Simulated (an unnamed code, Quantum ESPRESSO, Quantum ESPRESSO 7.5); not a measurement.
# hBN, 2 layers, AB stacking against a metal electrode

Aim: potential against charge for hBN, 2 layers, AB stacking facing a metal electrode, and the capacitance that follows.

Method: plane-wave DFT, PBE, GBRV ultrasoft pseudopotentials (geometry by the unnamed code with PAW datasets; geometry under PBE-D3(BJ)), in Quantum ESPRESSO 7.5.

## (1) Set-up

The cell holds 4 atoms: 2 N and 2 B. Its edges and angles: a = 2.512 Å, b = 2.512 Å, c = 19.300 Å, α = 90.0°, β = 90.0°, γ = 120.0°. It derives from BN. Vacuum lies along c.

## (2) Relaxation with the unnamed code

The geometry comes first, from a plane-wave PAW code, so that the later runs on this slab share one structure.

input.yaml

```yaml
crystal:
  lattice:
    - [2.512, 0.0, 0.0]
    - [-1.256, 2.1754558143, 0.0]
    - [0.0, 0.0, 19.3]
  atoms:
    - { symbol: "N", position: [0.6666666667, 0.3333333333, 0.414507772] }
    - { symbol: B, position: [0.3333333333, 0.6666666667, 0.414507772] }
    - { symbol: "N", position: [0.0, 0.0, 0.585492228] }
    - { symbol: B, position: [0.6666666667, 0.3333333333, 0.585492228] }
kpoints:
  mp_grid: { grid: [12, 12, 1] }
hamiltonian:
  xc: pbe
  dispersion: d3bj
scf:
  occupations: { method: fermi_dirac, width: 0.05 }
  convergence: { dr2_threshold: 1.0e-08 }
efield:
  axis: 3
  dipole_correction: true
  ramp_position: 0.97
  ramp_width: 0.04
relax:
  f_tol: 0.01
  cell: { fix: [c, alpha, beta] }
output:
  write_potential: true
  write_density: true
  volumetric_format: npy
```

Launch:

```sh
dft run input.yaml --threads 4 --pin off --max-ram 8192MiB --backend cpu --events-out ev --progress --plain --runs-dir out
```

Numbers of over 12 decimals in the logs are rounded to 6 here.

What it wrote:

```text
Warning: relax.cell: scf.convergence.dr2_threshold = 1e-8 eV is looser than the 4e-10 eV advised for a relaxation that steers and ends on the stress (1e-10 eV for each atom of the cell: 4). What an SCF threshold leaves in a stress goes as its square root, and in the free energy as the threshold itself, and one threshold admits the most on a small cell: [figures from the program's tests cut] Set scf.convergence.dr2_threshold to 4e-10 eV or tighter. The threshold is an SCF's pass mark: one that does not reach it within its budget of iterations ends unconverged, or closes short of it on a stop that the run arms, and scf.convergence.dr2_threshold's page says what that costs each kind of run
Engine: dft, aarch64-unknown-linux-gnu
Pseudopotentials: kind: paw
Pseudopotential: N, paw, valence charge 5, recommended cutoff 420 eV (normal), N.paw
Pseudopotential: B, paw, valence charge 3, recommended cutoff 420 eV (normal), B.paw
Functional definition: PBE
  parameter kappa = 0.804
  parameter beta = 0.066725
  exchange = pbe_x(kappa = kappa, mu = beta*pi^2/3)
  correlation = pbe_c(beta = beta)
Crystal: 4 atoms, lattice volume = 105.470 Å³
Basis set: ecut = 420 eV, 2087 PW (Γ), exchange–correlation on 36×36×270 points (8 copies of the dense FFT grid, shifted against one another)
Bands: 12, of which v1, the nominal top of the filled ones, is band 8 counted from 1 (7 counted from 0)
Symmetry: 6 space group operations
Space group: P3m1 (ITA 156), of the structure as read, at distance tolerance 4.7e-5 Å
k-points: 19 of 144 (time reversal used)
Non-local potential: N, projectors of the file, l = 0: 2, l = 1: 2, l = 2: 1
Non-local potential: B, projectors of the file, l = 0: 2, l = 1: 2, l = 2: 1
PAW form: soft (Blöchl's): semilocal exchange-correlation on the pseudo side does not see the compensation charge
PAW one-centre angular grid: N, 110 points (default); XC on 64 Gauss nodes
PAW one-centre angular grid: B, 110 points (default); XC on 64 Gauss nodes
Initial density: superposition of atomic densities (neutral atoms: chi_scale 0, normalization atom), corrected by the library's trained network
Initial wavefunctions: pseudopotential atomic-orbital guess
Functional: x = pbe(κ = 0.804, μ = 0.219515), c = pbe(β = 0.066725)
SCF iter   1: F=—  HF=-1085.254509 eV  |F-HF|=—  |Δ(HF+E_count)|=         —  Δρ=1.73e-3  dr2=2.48e-3  ethr=1.77e-3  p=-0.002 e·Å  D=-2.73e-3 V/Å  ΔV_dip=0.05 eV  dr2_dipole=1.83e-5  V_vac-E_F(+/−)=3.37/3.32 eV  ⟨swp⟩=6.5  Hψ=1633  notcnv=0
efield: sawtooth ramp at fractional position 0.9700 (set: `efield.ramp_position`, or a place that a band, a saddle search or an elastic batch's reference lends), width 0.0400; the density the first Hamiltonian is built on has a dipole p = -0.002 e·Å; the dipole correction subtracts the counter field D = -2.73e-3 V/Å, which shifts the + side's vacuum level by +0.05 eV against the − side's; the planar-averaged density in the ramp window peaks in size at 9.4e-5 e/Å³
preconditioner: auto → none  [insulator: Δε(μ)=4.487 eV  Ē_g=14.728 eV  σ=0.050 eV  W_gap=1.00  n_scr=12 (ndim 8)  ℏωp=14.5 eV  f_vac=0.638  D(μ)=0.00/eV (n_scr^D=0)  ε∞_Penn≈2.0]
SCF iter   2: F=—  HF=-1085.256130 eV  |F-HF|=—  |Δ(HF+E_count)|=   1.62e-3  Δρ=8.46e-4  dr2=6.14e-4  ethr=1.55e-5  p=-0.004 e·Å  D=-6.69e-3 V/Å  ΔV_dip=0.13 eV  dr2_dipole=1.97e-6  V_vac-E_F(+/−)=3.59/3.46 eV  ⟨swp⟩=2.1  Hψ=573  notcnv=0
SCF iter   3: F=—  HF=-1085.256268 eV  |F-HF|=—  |Δ(HF+E_count)|=   1.38e-4  Δρ=4.86e-4  dr2=9.38e-5  ethr=3.84e-6  p=-0.003 e·Å  D=-5.65e-3 V/Å  ΔV_dip=0.11 eV  dr2_dipole=4.49e-7  V_vac-E_F(+/−)=3.58/3.47 eV  ⟨swp⟩=2.3  Hψ=330  notcnv=0
SCF iter   4: F=—  HF=-1085.256434 eV  |F-HF|=—  |Δ(HF+E_count)|=   1.66e-4  Δρ=1.43e-4  dr2=1.14e-5  ethr=5.86e-7  p=-0.004 e·Å  D=-6.35e-3 V/Å  ΔV_dip=0.12 eV  dr2_dipole=1.63e-7  V_vac-E_F(+/−)=3.63/3.50 eV  ⟨swp⟩=2.7  Hψ=407  notcnv=0
SCF iter   5: F=—  HF=-1085.256449 eV  |F-HF|=—  |Δ(HF+E_count)|=   1.48e-5  Δρ=2.70e-5  dr2=4.79e-7  ethr=7.12e-8  p=-0.004 e·Å  D=-6.13e-3 V/Å  ΔV_dip=0.12 eV  dr2_dipole=2.31e-9  V_vac-E_F(+/−)=3.64/3.52 eV  ⟨swp⟩=2.4  Hψ=368  notcnv=0
SCF iter   6: F=—  HF=-1085.256449 eV  |F-HF|=—  |Δ(HF+E_count)|=   1.04e-7  Δρ=8.87e-6  dr2=4.73e-8  ethr=3.00e-9  p=-0.004 e·Å  D=-6.19e-3 V/Å  ΔV_dip=0.12 eV  dr2_dipole=5.20e-9  V_vac-E_F(+/−)=3.64/3.52 eV  ⟨swp⟩=2.3  Hψ=375  notcnv=0
SCF iter   7: F=—  HF=-1085.256449 eV  |F-HF|=—  |Δ(HF+E_count)|=   4.02e-7  Δρ=2.83e-6  dr2=1.97e-8  ethr=6.25e-11  p=-0.004 e·Å  D=-6.11e-3 V/Å  ΔV_dip=0.12 eV  dr2_dipole=4.78e-9  V_vac-E_F(+/−)=3.64/3.52 eV  ⟨swp⟩=9.4  Hψ=1432  notcnv=0
SCF iter   8: F=-1085.256449 eV  HF=-1085.256449 eV  |F-HF|=4.14e-9  |Δ(HF+E_count)|=   7.83e-8  Δρ=1.00e-6  dr2=5.56e-10  ethr=6.25e-11  p=-0.004 e·Å  D=-6.15e-3 V/Å  ΔV_dip=0.12 eV  dr2_dipole=9.89e-12  V_vac-E_F(+/−)=3.64/3.52 eV  ⟨swp⟩=8.8  Hψ=1336  notcnv=0
SCF 1 converged in 8 iterations: F = -1085.256449 eV  dr2 = 5.56e-10
  greatest PAW one-centre occupation: 0.796 electrons in one spin orbital (limit 2), on the N atom at site 0 (counted from 0), in its partial waves of l = 0
relax step   1: F+E_penalty+E_count = -1085.25644940 eV  Δ(F+E_penalty+E_count) = +0.000e0 eV  max|allowed force component| = 3.091e-2 eV/Å  Δτ_max = 0.0000 Å  P = -0.411 GPa  Ω = 105.470 Å³  fix = [c, alpha, beta]  reactions: c +0.035 GPa  (8 SCF iters, accepted)
Crystal: 4 atoms, lattice volume = 105.246 Å³
Basis set: ecut = 420 eV, 2063 PW (Γ), exchange–correlation on 36×36×270 points (8 copies of the dense FFT grid, shifted against one another)
Initial density: handed on by an earlier stage of this run
Initial wavefunctions: those handed on with the density
iter 1 solved again at ethr=8.26e-4 eV; its pass at ethr=3.10e-3 eV (dr2=1.32e-1 eV) is discarded
SCF iter   1: F=—  HF=-1085.291656 eV  |F-HF|=—  |Δ(HF+E_count)|=         —  Δρ=1.05e-2  dr2=1.32e-1  ethr=8.26e-4  p=-0.004 e·Å  D=-6.15e-3 V/Å  ΔV_dip=0.12 eV  dr2_dipole=2.94e-6  V_vac-E_F(+/−)=3.63/3.51 eV  ⟨swp⟩=1.0  Hψ=1927  notcnv=0
efield: sawtooth ramp at fractional position 0.9700 (set: `efield.ramp_position`, or a place that a band, a saddle search or an elastic batch's reference lends), width 0.0400; the density the first Hamiltonian is built on has a dipole p = -0.004 e·Å; the dipole correction subtracts the counter field D = -6.15e-3 V/Å, which shifts the + side's vacuum level by +0.12 eV against the − side's; the planar-averaged density in the ramp window peaks in size at 3.5e-7 e/Å³
[...]
SCF iter   3: F=—  HF=-1085.257876 eV  |F-HF|=—  |Δ(HF+E_count)|=   2.84e-3  Δρ=1.57e-3  dr2=1.25e-3  ethr=7.58e-5  p=-0.003 e·Å  D=-5.62e-3 V/Å  ΔV_dip=0.11 eV  dr2_dipole=1.01e-7  V_vac-E_F(+/−)=3.57/3.46 eV  ⟨swp⟩=2.7  Hψ=414  notcnv=0
SCF iter   4: F=—  HF=-1085.257883 eV  |F-HF|=—  |Δ(HF+E_count)|=   7.59e-6  Δρ=2.89e-4  dr2=3.19e-5  ethr=7.81e-6  p=-0.004 e·Å  D=-6.13e-3 V/Å  ΔV_dip=0.12 eV  dr2_dipole=2.72e-7  V_vac-E_F(+/−)=3.62/3.50 eV  ⟨swp⟩=2.0  Hψ=361  notcnv=0
SCF iter   5: F=—  HF=-1085.257898 eV  |F-HF|=—  |Δ(HF+E_count)|=   1.45e-5  Δρ=4.11e-5  dr2=5.23e-6  ethr=1.99e-7  p=-0.003 e·Å  D=-5.10e-3 V/Å  ΔV_dip=0.10 eV  dr2_dipole=1.56e-6  V_vac-E_F(+/−)=3.62/3.52 eV  ⟨swp⟩=2.3  Hψ=329  notcnv=0
SCF iter   6: F=—  HF=-1085.257895 eV  |F-HF|=—  |Δ(HF+E_count)|=   2.67e-6  Δρ=1.16e-5  dr2=1.19e-7  ethr=3.27e-8  p=-0.003 e·Å  D=-5.85e-3 V/Å  ΔV_dip=0.11 eV  dr2_dipole=1.76e-9  V_vac-E_F(+/−)=3.62/3.51 eV  ⟨swp⟩=2.1  Hψ=321  notcnv=0
SCF iter   7: F=—  HF=-1085.257895 eV  |F-HF|=—  |Δ(HF+E_count)|=   4.40e-8  Δρ=4.17e-6  dr2=1.35e-8  ethr=6.25e-11  p=-0.003 e·Å  D=-5.82e-3 V/Å  ΔV_dip=0.11 eV  dr2_dipole=3.29e-11  V_vac-E_F(+/−)=3.62/3.51 eV  ⟨swp⟩=8.9  Hψ=1422  notcnv=0
SCF iter   8: F=-1085.257895 eV  HF=-1085.257895 eV  |F-HF|=2.78e-9  |Δ(HF+E_count)|=   1.29e-9  Δρ=1.98e-6  dr2=3.53e-9  ethr=6.25e-11  p=-0.003 e·Å  D=-5.83e-3 V/Å  ΔV_dip=0.11 eV  dr2_dipole=9.41e-11  V_vac-E_F(+/−)=3.62/3.51 eV  ⟨swp⟩=8.1  Hψ=1319  notcnv=0
SCF 3 converged in 8 iterations: F = -1085.257895 eV  dr2 = 3.53e-9
  greatest PAW one-centre occupation: 0.797 electrons in one spin orbital (limit 2), on the N atom at site 0 (counted from 0), in its partial waves of l = 0
relax step   3: F+E_penalty+E_count = -1085.25789517 eV  Δ(F+E_penalty+E_count) = -1.049e-3 eV  max|allowed force component| = 8.265e-3 eV/Å  Δτ_max = 0.0382 Å  P = +0.010 GPa  Ω = 105.098 Å³  energy of the carried Pulay correction = +4.805e-4 eV  fix = [c, alpha, beta]  reactions: c -0.030 GPa  (8 SCF iters, accepted)
Initial wavefunctions: pseudopotential atomic-orbital guess (no wavefunctions were taken with the density)
iter 1 solved again at ethr=1.70e-7 eV; its pass at ethr=3.10e-3 eV (dr2=2.72e-5 eV) is discarded
SCF iter   1: F=—  HF=-1085.257436 eV  |F-HF|=—  |Δ(HF+E_count)|=         —  Δρ=1.35e-5  dr2=2.33e-8  ethr=1.70e-7  p=-0.003 e·Å  D=-5.83e-3 V/Å  ΔV_dip=0.11 eV  dr2_dipole=5.35e-11  V_vac-E_F(+/−)=3.62/3.51 eV  ⟨swp⟩=3.2  Hψ=2390  notcnv=0
efield: sawtooth ramp at fractional position 0.9700 (set: `efield.ramp_position`, or a place that a band, a saddle search or an elastic batch's reference lends), width 0.0400; the density the first Hamiltonian is built on has a dipole p = -0.003 e·Å; the dipole correction subtracts the counter field D = -5.83e-3 V/Å, which shifts the + side's vacuum level by +0.11 eV against the − side's; the planar-averaged density in the ramp window peaks in size at 4.1e-7 e/Å³
preconditioner: auto → none  [insulator: Δε(μ)=4.495 eV  Ē_g=14.818 eV  σ=0.050 eV  W_gap=1.00  n_scr=12 (ndim 8)  ℏωp=14.5 eV  f_vac=0.635  D(μ)=0.00/eV (n_scr^D=0)  ε∞_Penn≈2.0]
SCF iter   2: F=—  HF=-1085.257433 eV  |F-HF|=—  |Δ(HF+E_count)|=   2.43e-6  Δρ=6.70e-6  dr2=5.39e-9  ethr=6.25e-11  p=-0.003 e·Å  D=-5.82e-3 V/Å  ΔV_dip=0.11 eV  dr2_dipole=8.12e-12  V_vac-E_F(+/−)=3.62/3.51 eV  ⟨swp⟩=8.8  Hψ=1824  notcnv=0
SCF iter   3: F=-1085.257433 eV  HF=-1085.257433 eV  |F-HF|=2.38e-9  |Δ(HF+E_count)|=   2.14e-8  Δρ=1.44e-6  dr2=2.86e-9  ethr=3.37e-11  p=-0.003 e·Å  D=-5.83e-3 V/Å  ΔV_dip=0.11 eV  dr2_dipole=1.69e-10  V_vac-E_F(+/−)=3.62/3.51 eV  ⟨swp⟩=6.0  Hψ=1365  notcnv=0
SCF 4 converged in 3 iterations: F = -1085.257433 eV  dr2 = 2.86e-9
relax step   4: F+E_penalty+E_count = -1085.25743325 eV  Δ(F+E_penalty+E_count) = +4.619e-4 eV  max|allowed force component| = 8.233e-3 eV/Å  Δτ_max = 0.0000 Å  P = +0.004 GPa  Ω = 105.098 Å³  fix = [c, alpha, beta]  reactions: c -0.004 GPa  stress off target by 7.56e-3 GPa on what of the cell is left free  SCF on the basis re-selected at this cell (its energy is not comparable with the rows above)  (3 SCF iters)
basis re-selected at this cell: Δ(F+E_penalty+E_count) = +4.619e-4 eV, ΔP = -0.006 GPa vs the last step (what re-selecting the basis moved, of the pressure what is left beyond the Pulay correction that the steps carried, after the strain that the cell walked since its last selection, with what the two solves' SCF thresholds leave and, on support functions, any second-order correction that the steps lacked; it is no m [...]
WARN: The output density's exchange-correlation potential varies sharply where the density is thin. Do not read a vacuum level from v_tot or v_xc, or from such a field of the output density. On a cell that repeats whose density bears no net charge and no dipole along the vacuum's axis use v_es (v_loc + v_h of the components); under efield.dipole_correction with no amplitude use v_es + v_field, which holds any externa [...]
SCF converged after 3 iterations
Free energy (F): -1085.257433 eV
Harris-Foulkes:  -1085.257433 eV  (|F-HF|=2.38e-9)
Internal energy: -1085.257433 eV  (E = F + TS)
E sigma→0 (E₀):  -1085.257433 eV
Fermi energy:    0.072967 eV
Dipole field:    D = -0.005808 V/Å  (p = -0.003373 e·Å, saw-weighted, corrected)
Work function:   Φ+ = 3.6237 eV   Φ− = 3.5116 eV
Levels:          The Fermi level and band energies are counted from a zero that moves with the ramp; work functions are not
--- Per-component energies (eV) ---
  E_band       = -149.182103
  E_kinetic    = 366.227711
  E_local      = -7203.729775  (includes V_loc(G=0)·N_el)
  E_nonlocal   = 115.543776
  E_hartree    = 3423.450474
  E_xc         = -184.218184
  E_vxc        = -228.519413  (∫ρ·V_xc dr)
  E_paw        = -413.582106  (= ΣΔE_a)
  E_vpaw       = -45.624374  (= ΣTr[D̂ρ^β])
  E_aug_tail   = 0.000198  (compensation charges beyond the density's cutoff)
  E_efield     = 0.000010  (sawtooth field / dipole correction)
  E_vefield    = 0.017959  (∫n·V_field dr)
  E_ewald      = 2811.473313
  E_disp       = -0.422850  (pairwise vdW)
  E_smearing   = -0.000000  (= −TS)
  E_closure    = -0.000000  (closes the sum)
  Σ components = -1085.257433   (vs F -1085.257433, Δ=0.00e0)
--- Forces (eV/Å), atoms counted from 1 ---
  atom   1  N      0.00000000     0.00000000     0.00509695
  atom   2  B      0.00000000    -0.00000000    -0.00395415
  atom   3  N      0.00000000     0.00000000    -0.00824959
  atom   4  B     -0.00000000    -0.00000000     0.00704000
  max |Σ_I F_I| component: 6.68e-5 eV/Å
--- Stress (GPa, compression-positive) ---
        0.007559      -0.000000       0.000000
        0.000000       0.007559       0.000000
        0.000000       0.000000      -0.004173
  P = ⅓ Tr σ = 0.0036 GPa (0.036 kbar)
--- Band table (eV; the first three rows and the last of 19) ---
  k-point 0: bands = [... 4 lower, -3.5926, -3.5926, -3.4852, -3.4852, 2.5913, 3.1167, 3.8697, 5.1531]
  k-point 1: bands = [... 4 lower, -4.1505, -4.0431, -3.8500, -3.7422, 2.8232, 3.3315, 4.0939, 5.3680]
  k-point 2: bands = [... 4 lower, -5.5555, -5.4463, -4.4775, -4.3691, 3.4828, 3.9575, 4.7520, 5.9433]
  k-point 18: bands = [... 4 lower, -9.4058, -9.3063, -2.2779, -2.1560, 2.3850, 2.5489, 9.9558, 10.1459]
--- Relaxed structure (3 steps of the walk, 3 accepted, 1 SCFs on fresh bases) ---
  F+E_penalty+E_count = -1085.25743325 eV   max|allowed force component| = 8.233e-3 eV/Å   (the final SCF, on the basis selected at the relaxed cell)
  cell:  # Å, volume = 105.0976 Å³
    - [2.507566, 0, 0]
    - [-1.253783, 2.171616, 0]
    - [0, 0, 19.3]
  atoms:
    - { symbol: N, position: [0.666667, 0.333333, 0.413298] }
    - { symbol: B, position: [0.333333, 0.666667, 0.413361] }
    - { symbol: N, position: [1.8561290290961874e-17, -9.251858538489117e-17, 0.586725] }
    - { symbol: B, position: [0.666667, 0.333333, 0.586616] }
```

Elapsed: 3.4 s, on 4 threads of Arm Neoverse V2, shared host; peak memory 0.38 GiB.

Step by step:

```tsv
step	energy less that of the first step (eV)	largest force component (eV/Å)	pressure (GPa)	volume (Å³)
1	0.0000	0.0309	-0.41	105.47
2	-0.0004	0.0266	-0.19	105.25
3	-0.0014	0.0083	0.01	105.10
4*	-0.0010	0.0082	0.00	105.10
```

Relaxation steps marked * repeat the geometry before them on a plane-wave basis chosen anew for their cell, so energy and pressure can jump there.

Forces are held to the 6 operations that the run works with; a distortion that breaks them can't arise in this run.

```tsv
cell as run	before	after	change
a (Å)	2.512	2.508	-0.2 %
b (Å)	2.512	2.508	-0.2 %
```

The atoms that moved most (Å, along periodic axes as changes of fractional coordinates times the final cell, across vacuum about the mean position):

```tsv
atom	dx	dy	dz	length
N3	0.000	0.000	0.024	0.024
N1	0.000	0.000	-0.023	0.023
B2	0.000	0.000	-0.022	0.022
B4	0.000	0.000	0.022	0.022
```

The relaxed structure:

```xyz
4
Lattice="2.5076 0.0000 0.0000 -1.2538 2.1716 0.0000 0.0000 0.0000 19.3000" Properties=species:S:1:pos:R:3
N     1.2538    0.7239    7.9766
B     0.0000    1.4477    7.9779
N     0.0000    0.0000   11.3238
B     1.2538    0.7239   11.3217
```

This step gave:

* free energy: -1085.2574 eV
* Fermi energy: 0.07297 eV
* gap by band count: 4.495 eV
* symmetry operations: 6
* dipole along the normal: -0.003373 e·Å
* vacuum level at the upper face over a Fermi level inside the gap: 3.624 eV
* vacuum level at the lower face over a Fermi level inside the gap: 3.512 eV

[end of part 1 of 5]

[Logs are printed without paths, hosts, clocks, repeated set-up lines and the standing remarks that a program may print on its own settings, such as how far it seeks lower states.]

[Hosts, paths, dates, database ids (printed as entryN), source tags and the programs' standing remarks are cut or masked in the printed files.]

[Maps of the electrostatic potential energy from the unnamed code leave out the sawtooth potential of an applied field or a dipole correction, so their vacuum need not be flat; planar profiles and work functions include it.]
